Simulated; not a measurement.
# HfSi2P4 monolayer in a perpendicular field, part 2 of 4

Wanted: the out-of-plane response of the HfSi2P4 monolayer. A positive field points along +c.

Plane-wave DFT, LDA, built-in PAW (the session's first sound run).

So far. Step 2 (Relaxing the slab): The lattice constant a goes from 3.480 to 3.548 Å.

## Step 3: Atoms held, field 0

A sawtooth potential applies the field, turning back in the middle of the vacuum. With the dipole correction the typed value is the field outside the slab. The induced dipole is small, so the SCF threshold is tight.

The cell differs from the one that the last finished run ended in (c 48.788 → 27.451 Å).

The input, input.yaml:

```yaml
crystal:
  lattice:
    - [3.5483530792, 0.0, 0.0]
    - [-1.7741765396, 3.0729639082, 0.0]
    - [0.0, 0.0, 27.451186712]
  atoms:
    - { symbol: P, position: [0.0, 0.0, 0.3278546787] }
    - { symbol: Si, position: [0.3333333333, 0.6666666667, 0.3635400937] }
    - { symbol: P, position: [0.3333333333, 0.6666666667, 0.4445814615] }
    - { symbol: Hf, position: [0.0, 0.0, 0.5] }
    - { symbol: P, position: [0.3333333333, 0.6666666667, 0.5554185385] }
    - { symbol: Si, position: [0.3333333333, 0.6666666667, 0.6364599063] }
    - { symbol: P, position: [0.0, 0.0, 0.6721453213] }
kpoints:
  mp_grid: { grid: [18, 18, 1] }
  band_path:
    path: [[0, 0, 0], [0.5, 0, 0], [0.33333333, 0.33333333, 0], [0, 0, 0]]
    npoints: 16
hamiltonian:
  xc: lda
scf:
  occupations: { method: fermi_dirac, width: 0.02585 }
  convergence: { dr2_threshold: 1.0e-10 }
efield:
  axis: 3
  dipole_correction: true
  ramp_position: 0.97
  ramp_width: 0.06
  amplitude: 0
output:
  dos: { projected: true, e_range: [-6, 5] }
  bader: true
  write_potential: true
  write_density: true
  volumetric_format: npy
  elf: true
```

Run with:

```
$ dft run input.yaml --threads 4 --pin off --max-ram 6144MiB --backend cpu --events-out ev --progress --plain --runs-dir out
```

Numbers of over 12 decimals in the logs are rounded to 6 here.

Output:

```text
[...]
Crystal: 7 atoms, lattice volume = 299.327 Å³
Basis set: ecut = 420 eV, 5785 PW (Γ)
Bands: 34, of which v1, the nominal top of the filled ones, is band 27 counted from 1 (26 counted from 0)
Symmetry: 6 space group operations
k-points: 37 of 324 (time reversal used)
[...]
SCF iter   1: F=—  HF=-19600.375282 eV  |F-HF|=—  |Δ(HF+E_count)|=         —  Δρ=4.52e-3  dr2=1.24e-1  ethr=1.77e-3  p=0.000 e·Å  D=1.34e-13 V/Å  ΔV_dip=-0.00 eV  dr2_dipole=2.33e-8  V_vac-E_F(+/−)=5.46/5.46 eV  ⟨swp⟩=10.0  Hψ=7540  notcnv=0  defer=9
efield: sawtooth ramp at fractional position 0.9700 (set: `efield.ramp_position`, or a place that a band, a saddle search or an elastic batch's reference lends), width 0.0600; the density the first Hamiltonian is built on has a dipole p = 0.000 e·Å; the dipole correction subtracts the counter field D = 1.34e-13 V/Å, which shifts the + side's vacuum level by -0.00 eV against the − side's; the planar-averaged density in the ramp window peaks in size at 7.2e-6 e/Å³
[...]
SCF iter   2: F=—  HF=-19600.387366 eV  |F-HF|=—  |Δ(HF+E_count)|=   1.21e-2  Δρ=3.60e-3  dr2=2.11e-1  ethr=2.30e-4  p=-0.000 e·Å  D=-1.57e-5 V/Å  ΔV_dip=0.00 eV  dr2_dipole=2.51e-7  V_vac-E_F(+/−)=5.54/5.54 eV  ⟨swp⟩=3.7  Hψ=2931  notcnv=0  defer=56
[...]
SCF iter  11: F=-19600.354446 eV  HF=-19600.354446 eV  |F-HF|=9.46e-11  |Δ(HF+E_count)|=   1.87e-9  Δρ=8.65e-8  dr2=4.98e-11  ethr=1.00e-12  p=0.000 e·Å  D=4.46e-7 V/Å  ΔV_dip=-0.00 eV  dr2_dipole=1.35e-11  V_vac-E_F(+/−)=5.67/5.67 eV  ⟨swp⟩=11.2  Hψ=5032  notcnv=0
SCF 1 converged in 11 iterations: F = -19600.354446 eV  dr2 = 4.98e-11
[...]
NSCF: frozen V_eff on 49 k-points
efield: sawtooth ramp at fractional position 0.9700 (kept from the solve that this one continues, or follows in the run), width 0.0600; the density the first Hamiltonian is built on has a dipole p = 0.000 e·Å; the dipole correction subtracts the counter field D = 4.46e-7 V/Å, which shifts the + side's vacuum level by -0.00 eV against the − side's; the planar-averaged density in the ramp window peaks in size at 1.9e-7 e/Å³
[...]
SCF converged after 11 iterations
Free energy (F): -19600.354446 eV
[...]
Internal energy: -19600.352020 eV  (E = F + TS)
E sigma→0 (E₀):  -19600.353233 eV
Entropy (-TS):   -0.002426 eV (-0.347 meV/atom)
Fermi energy:    0.767313 eV
Dipole field:    D = -0.000004 V/Å  (p = -0.000006 e·Å, saw-weighted, corrected)
Work function:   Φ+ = 5.6725 eV   Φ− = 5.6724 eV
Levels:          The Fermi level and band energies are counted from a zero that moves with the ramp; work functions are not
[...]
--- Band table (eV; the first three rows and the last of 37) ---
  k-point 0: bands = [... 23 lower, -0.2586, -0.1624, 0.8815, 0.8815, 1.5332, 3.3583, 3.5103, 3.7246, ... 3 higher]
  k-point 1: bands = [... 23 lower, -0.2843, -0.1655, 0.7856, 0.8144, 1.5797, 3.5340, 3.5608, 3.8186, ... 3 higher]
  k-point 2: bands = [... 23 lower, -0.2688, -0.2202, 0.5168, 0.6340, 1.5963, 3.3121, 3.3746, 4.0277, ... 3 higher]
  k-point 36: bands = [... 23 lower, -1.9997, -1.7128, -0.5795, 0.2633, 2.1328, 2.9846, 3.0727, 3.6163, ... 3 higher]
--- Bader charges: 7 sites ---
  site symbol  charge [e]  shift [e]
     0      P     -1.1864     0.0233
     1     Si      1.6627     0.0305
     2      P     -1.2806     0.0083
     3     Hf      1.6087     0.0021
     4      P     -1.2806     0.0083
     5     Si      1.6627     0.0305
     6      P     -1.1864     0.0233
  estimated error of the sums over rays = 8.2e-4 e
```

The job ended after 16 s (4 threads of AMD EPYC 9R45, shared host; peak memory 0.85 GiB).

The column dr2 measures how far the density is from self-consistency, as an energy; F and HF (Harris–Foulkes) agree once it is small.

Numbers from this step:

```yaml
energy_at_zero_smearing: -19600.3532 eV
work_function_upper_face: 5.672 eV
dipole_along_the_normal: -5.95e-6 e·Å
```

Running mean over a fixed 2.7 Å (it still follows the layers) of the planar mean; the ramp of the sawtooth is left out. The electron's electrostatic potential energy less the Fermi level by z:

| z (Å) | electron's electrostatic potential energy less the Fermi level (eV) |
| --- | --- |
| 4 | 5.67 |
| 5 | 5.67 |
| 6 | 5.62 |
| 7 | 4.81 |
| 8 | -0.398 |
| 9 | -6.17 |
| 10 | -6.62 |
| 11 | -4.44 |
| 12 | -4.01 |
| 13 | -7.85 |
| 14 | -7.90 |
| 15 | -5.84 |
| 16 | -3.84 |
| 17 | -5.26 |
| 18 | -7.26 |
| 19 | -3.23 |
| 20 | 2.98 |
| 21 | 5.49 |
| 22 | 5.66 |
| 23 | 5.67 |
| 24 | 5.67 |

The density of states has structure finer than the step of the table below, so its rows give means over 0.25 eV, whole bins alone (the curve runs from -6 to 1.99 eV). Peaks (eV: height): -4.760: 10.3, -4.680: 8.76, -3.990: 9.02, -1.370: 8.46, -1.040: 10.5, -0.980: 9.28, -0.820: 8.40.

The density of states by energy, zero at the Fermi level; means over each step:

| energy (eV) | density of states (states/eV a cell) |
| --- | --- |
| -5.75 | 0.360 |
| -5.50 | 0.351 |
| -5.25 | 0.907 |
| -5.00 | 1.38 |
| -4.75 | 6.13 |
| -4.50 | 1.90 |
| -4.25 | 4.00 |
| -4.00 | 4.59 |
| -3.75 | 3.65 |
| -3.50 | 4.26 |
| -3.25 | 3.12 |
| -3.00 | 4.30 |
| -2.75 | 3.85 |
| -2.50 | 4.08 |
| -2.25 | 3.70 |
| -2.00 | 5.12 |
| -1.75 | 5.57 |
| -1.50 | 3.44 |
| -1.25 | 4.81 |
| -1.00 | 7.38 |
| -0.75 | 5.04 |
| -0.50 | 2.78 |
| -0.25 | 1.40 |
| 0.00 | 1.13 |
| 0.25 | 1.59 |
| 0.50 | 2.65 |
| 0.75 | 1.95 |
| 1.00 | 0.626 |
| 1.25 | 0.791 |
| 1.50 | 1.36 |
| 1.75 | 1.31 |

Projected DOS per atom over height of the atomic layer and energy from the Fermi level. Layers: P Si P Hf P Si P from below.

Values in states/eV, 22 rows by 7 columns, each cell a mean:
```
0.22 0.29 0.01 0.06 0.01 0.29 0.22
0.21 0.26 0.01 0.07 0.01 0.26 0.21
0.04 0.03 0.04 0.36 0.04 0.03 0.04
0.12 0.10 0.10 1.33 0.10 0.10 0.12
0.08 0.09 0.16 1.41 0.16 0.09 0.08
0.04 0.02 0.25 0.49 0.25 0.02 0.04
0.09 0.01 0.55 0.52 0.55 0.01 0.09
0.47 0.04 1.38 0.99 1.38 0.04 0.47
1.04 0.10 1.32 1.10 1.32 0.10 1.04
0.86 0.21 0.59 0.59 0.59 0.21 0.86
1.26 0.34 0.72 0.67 0.72 0.34 1.26
0.85 0.33 0.68 0.49 0.68 0.33 0.85
0.66 0.39 0.71 0.46 0.71 0.39 0.66
0.74 0.59 0.47 0.50 0.47 0.59 0.74
0.62 0.50 0.48 0.49 0.48 0.50 0.62
0.48 0.40 0.54 0.46 0.54 0.40 0.48
0.57 0.53 0.77 0.62 0.77 0.53 0.57
0.37 0.41 0.64 0.40 0.64 0.41 0.37
0.69 0.74 0.72 0.47 0.72 0.74 0.69
0.27 0.26 0.08 0.04 0.08 0.26 0.27
0.09 0.08 0.03 0.01 0.03 0.08 0.09
0.08 0.07 0.02 0.01 0.02 0.07 0.08
```
Columns: height of the atomic layer (Å) from 9 to 18.5 (not evenly spaced); rows upwards: energy from the Fermi level (eV) from -5.96 to 1.96.

Electronic bands along the path, in eV, zero at the Fermi level:

```
  point  band 24  band 25  band 26  band 27  band 28  band 29  band 30  band 31
      Γ    -1.03    -0.93     0.11     0.11     0.77     2.59     2.74     2.96
halfway    -1.55    -1.01    -0.77    -0.61     0.40     1.84     1.93     3.19
      M    -1.61    -1.38    -1.35    -0.17    -0.06     1.23     1.29     2.54
halfway    -2.07    -1.74    -1.30    -0.75     0.67     2.53     2.65     3.01
      K    -2.77    -2.48    -1.35    -0.50     1.37     2.22     2.31     2.85
halfway    -1.85    -1.11    -0.86    -0.84     0.51     2.70     3.17     3.25
      Γ    -1.03    -0.93     0.11     0.11     0.77     2.59     2.74     2.96
```

Electrostatic potential energy in the ca plane at fractional y = 0.667, with atoms of Si and P within 0.2 Å of it. With pseudopotentials it is smooth inside the atoms' cores, unlike the true potential.

Ten even steps from '0' (-63 eV) to '9' (6 eV), each cell a mean:
```
99999999999889999999998877899999999988899999
99999999998889999999998877899999999988899999
99999999999888999999998888899999999888999999
99999999999987778998788888887789987788999999
99999999999873237873137899841258852258999999
99999999999850015850004899710027720027999999
99999999999851016861015899720048730037999999
99999999999985468886468899874578865578999999
99999999999988889999888888888899988888999999
```
Columns run along c (16.0 Å, from fractional 0.18 to 0.76 of the cell; values clipped at the 3rd and 97th percentile), rows up along a (3.5 Å). Atoms in or near the plane, at fractional coordinates: Si at (0.36, 0.33), P at (0.44, 0.33), P at (0.56, 0.33), Si at (0.64, 0.33).

ELF in the ca plane at fractional y = 0.667, with atoms of Si and P within 0.2 Å of it. It is the smooth field of the valence electrons, not physical close to the nuclei.

Ten even steps from '0' (0.00) to '9' (0.91), each cell a mean:
```
00000000000000013677777642112343111123432112
00000000000000014678766541001222112112221002
00000000000000012466777763224675211136753224
00000000000000000124578865567899621379987655
00000000000000000001356436898457842587458985
00000000000000000001232336997002742561018995
00000000000000000001244336997115742574028995
00000000000000000012468756788789732489878875
00000000000000001345678864346788411258875435
```
Columns run along c (16.0 Å, from fractional 0.05 to 0.64 of the cell), rows up along a (3.5 Å). Atoms in or near the plane, at fractional coordinates: Si at (0.36, 0.33), P at (0.44, 0.33), P at (0.56, 0.33), Si at (0.64, 0.33).

Valence density in the ca plane at fractional y = 0.667, with atoms of Si and P within 0.2 Å of it. It is the smooth field of the valence electrons, not physical close to the nuclei.

Ten even steps from '0' (0.00 e/Å³) to '9' (0.81 e/Å³), each cell a mean:
```
00000000012343210001222354322110012344321000
00000000013443210001112465321100011344321000
00000000012344321112233333333211112344310000
00000000001345432235665323467643234553210000
00000000001244335577787423687776543443100000
00000000001232036895147423661299741133100000
00000000001243136796367423674488642233100000
00000000001245443457886323588764344553210000
00000000012344321123444333344421123444210000
```
Columns run along c (16.0 Å, from fractional 0.18 to 0.76 of the cell), rows up along a (3.5 Å). Atoms in or near the plane, at fractional coordinates: Si at (0.36, 0.33), P at (0.44, 0.33), P at (0.56, 0.33), Si at (0.64, 0.33).

The work function of the upper face is 5.67 eV.

## Step 4: Atoms held, field 0.05 V/Å

input.yaml, as its differences from that of step 3:

```diff
@@ -28,6 +28,4 @@
   ramp_width: 0.06
-  amplitude: 0
+  amplitude: 0.05
 output:
-  dos: { projected: true, e_range: [-6, 5] }
-  bader: true
   write_potential: true
@@ -35,2 +33 @@
   volumetric_format: npy
-  elf: true
```

Output:

```text
[...]
Crystal: 7 atoms, lattice volume = 299.327 Å³
Basis set: ecut = 420 eV, 5785 PW (Γ)
Bands: 34, of which v1, the nominal top of the filled ones, is band 27 counted from 1 (26 counted from 0)
Symmetry: 6 space group operations
k-points: 37 of 324 (time reversal used)
[...]
k-point 0: bands = [... 23 lower, -0.2583, -0.1625, 0.8815, 0.8815, 1.5331, 3.3574, 3.5110, 3.7229, ... 3 higher]
  k-point 1: bands = [... 23 lower, -0.2841, -0.1656, 0.7855, 0.8143, 1.5796, 3.5311, 3.5634, 3.8175, ... 3 higher]
  k-point 2: bands = [... 23 lower, -0.2688, -0.2203, 0.5168, 0.6339, 1.5962, 3.3105, 3.3759, 4.0273, ... 3 higher]
  k-point 36: bands = [... 23 lower, -1.9998, -1.7130, -0.5796, 0.2634, 2.1327, 2.9845, 3.0726, 3.6162, ... 3 higher]
[key lines of the parts left out:]
SCF converged after 13 iterations
Free energy (F): -19600.355306 eV
Fermi energy:    0.767225 eV
Dipole field:    D = 0.020811 V/Å  (p = 0.034425 e·Å, saw-weighted, corrected)
```

The job ended after 6.2 s (4 threads; peak memory 0.82 GiB).

The dipole is 0.0344 e·Å.

## Step 5: Single point, field -0.05 V/Å

input.yaml, as its differences from that of step 4:

```diff
@@ -28,3 +28,3 @@
   ramp_width: 0.06
-  amplitude: 0.05
+  amplitude: -0.05
 output:
```

Output:

```text
[...]
Crystal: 7 atoms, lattice volume = 299.327 Å³
Basis set: ecut = 420 eV, 5785 PW (Γ)
Bands: 34, of which v1, the nominal top of the filled ones, is band 27 counted from 1 (26 counted from 0)
Symmetry: 6 space group operations
k-points: 37 of 324 (time reversal used)
[...]
k-point 0: bands = [... 23 lower, -0.2583, -0.1625, 0.8815, 0.8815, 1.5331, 3.3574, 3.5110, 3.7229, ... 3 higher]
  k-point 1: bands = [... 23 lower, -0.2841, -0.1656, 0.7855, 0.8143, 1.5796, 3.5311, 3.5634, 3.8175, ... 3 higher]
  k-point 2: bands = [... 23 lower, -0.2688, -0.2203, 0.5168, 0.6339, 1.5962, 3.3105, 3.3759, 4.0273, ... 3 higher]
  k-point 36: bands = [... 23 lower, -1.9998, -1.7130, -0.5796, 0.2634, 2.1327, 2.9845, 3.0726, 3.6162, ... 3 higher]
[key lines of the parts left out:]
SCF converged after 13 iterations
Free energy (F): -19600.355306 eV
Fermi energy:    0.767223 eV
Dipole field:    D = -0.020813 V/Å  (p = -0.034428 e·Å, saw-weighted, corrected)
```

The job ended after 6.3 s (4 threads; peak memory 0.82 GiB).

The dipole is -0.0344 e·Å.

## Step 6: Atoms held, field 0.1 V/Å

input.yaml, as its differences from that of step 5:

```diff
@@ -28,3 +28,3 @@
   ramp_width: 0.06
-  amplitude: -0.05
+  amplitude: 0.1
 output:
```

Output:

```text
[...]
Crystal: 7 atoms, lattice volume = 299.327 Å³
Basis set: ecut = 420 eV, 5785 PW (Γ)
Bands: 34, of which v1, the nominal top of the filled ones, is band 27 counted from 1 (26 counted from 0)
Symmetry: 6 space group operations
k-points: 37 of 324 (time reversal used)
[...]
k-point 0: bands = [... 23 lower, -0.2575, -0.1627, 0.8812, 0.8812, 1.5329, 3.3548, 3.5130, 3.7186, ... 3 higher]
  k-point 1: bands = [... 23 lower, -0.2838, -0.1658, 0.7853, 0.8141, 1.5793, 3.5243, 3.5693, 3.8118, ... 3 higher]
  k-point 2: bands = [... 23 lower, -0.2690, -0.2205, 0.5165, 0.6336, 1.5960, 3.3061, 3.3796, 4.0261, ... 3 higher]
  k-point 36: bands = [... 23 lower, -2.0000, -1.7134, -0.5801, 0.2635, 2.1324, 2.9841, 3.0721, 3.6159, ... 3 higher]
[key lines of the parts left out:]
SCF converged after 14 iterations
Free energy (F): -19600.357888 eV
Fermi energy:    0.766973 eV
Dipole field:    D = 0.041620 V/Å  (p = 0.068848 e·Å, saw-weighted, corrected)
```

Elapsed: 6.4 s, on 4 threads; peak memory 0.82 GiB.

The dipole is 0.0688 e·Å.

## Step 7: Single point, field 0.2 V/Å

input.yaml, as its differences from that of step 6:

```diff
@@ -28,3 +28,3 @@
   ramp_width: 0.06
-  amplitude: 0.1
+  amplitude: 0.2
 output:
```

Output:

```text
[...]
Crystal: 7 atoms, lattice volume = 299.327 Å³
Basis set: ecut = 420 eV, 5785 PW (Γ)
Bands: 34, of which v1, the nominal top of the filled ones, is band 27 counted from 1 (26 counted from 0)
Symmetry: 6 space group operations
k-points: 37 of 324 (time reversal used)
[...]
k-point 0: bands = [... 23 lower, -0.2545, -0.1637, 0.8802, 0.8802, 1.5319, 3.3451, 3.5203, 3.7053, ... 3 higher]
  k-point 1: bands = [... 23 lower, -0.2824, -0.1667, 0.7842, 0.8131, 1.5783, 3.5064, 3.5835, 3.7946, ... 3 higher]
  k-point 2: bands = [... 23 lower, -0.2696, -0.2211, 0.5154, 0.6327, 1.5950, 3.2917, 3.3911, 4.0215, ... 3 higher]
  k-point 36: bands = [... 23 lower, -2.0009, -1.7152, -0.5819, 0.2639, 2.1309, 2.9825, 3.0702, 3.6149, ... 3 higher]
[key lines of the parts left out:]
SCF converged after 13 iterations
Free energy (F): -19600.368216 eV
Fermi energy:    0.765954 eV
Dipole field:    D = 0.083250 V/Å  (p = 0.137711 e·Å, saw-weighted, corrected)
```

Wall time 6 s (4 threads); peak memory 0.81 GiB.

The dipole is 0.138 e·Å.

## Step 8: Single point, field 0.3 V/Å

input.yaml, as its differences from that of step 7:

```diff
@@ -28,4 +28,6 @@
   ramp_width: 0.06
-  amplitude: 0.2
+  amplitude: 0.3
 output:
+  dos: { projected: true, e_range: [-6, 5] }
+  bader: true
   write_potential: true
@@ -33 +35,2 @@
   volumetric_format: npy
+  elf: true
```

Output:

```text
[...]
Crystal: 7 atoms, lattice volume = 299.327 Å³
Basis set: ecut = 420 eV, 5785 PW (Γ)
Bands: 34, of which v1, the nominal top of the filled ones, is band 27 counted from 1 (26 counted from 0)
Symmetry: 6 space group operations
k-points: 37 of 324 (time reversal used)
[...]
k-point 36: bands = [... 23 lower, -2.0025, -1.7181, -0.5850, 0.2645, 2.1285, 2.9800, 3.0670, 3.6131, ... 3 higher]
--- Bader charges: 7 sites ---
  site symbol  charge [e]  shift [e]
     0      P     -1.2069     0.0235
     1     Si      1.6667     0.0310
     2      P     -1.2798     0.0086
     3     Hf      1.6085     0.0021
     4      P     -1.2810     0.0083
     5     Si      1.6584     0.0304
     6      P     -1.1659     0.0231
  estimated error of the sums over rays = 8.2e-4 e
[key lines of the parts left out:]
SCF converged after 13 iterations
Free energy (F): -19600.385431 eV
Fermi energy:    0.764254 eV
Dipole field:    D = 0.124890 V/Å  (p = 0.206591 e·Å, saw-weighted, corrected)
```

Elapsed: 16 s, on 4 threads; peak memory 0.84 GiB.

The dipole is 0.207 e·Å.

(Part 2 of 4 ends here.)

[Logs are printed without paths, hosts, clocks, repeated set-up lines and the standing remarks that a program may print on its own settings, such as how far it seeks lower states.]

[Hosts, paths, dates, database ids (printed as entryN), source tags and the programs' standing remarks are cut or masked in the printed files.]

[Maps of the electrostatic potential energy from the program leave out the sawtooth potential of an applied field or a dipole correction, so their vacuum need not be flat; planar profiles and work functions include it.]

[The density of states shown here was stored with 400 of the rows of the run's finer table, so its peaks can read low, often by over a quarter, or be missed, and its means over a window can be off by a tenth or more.]
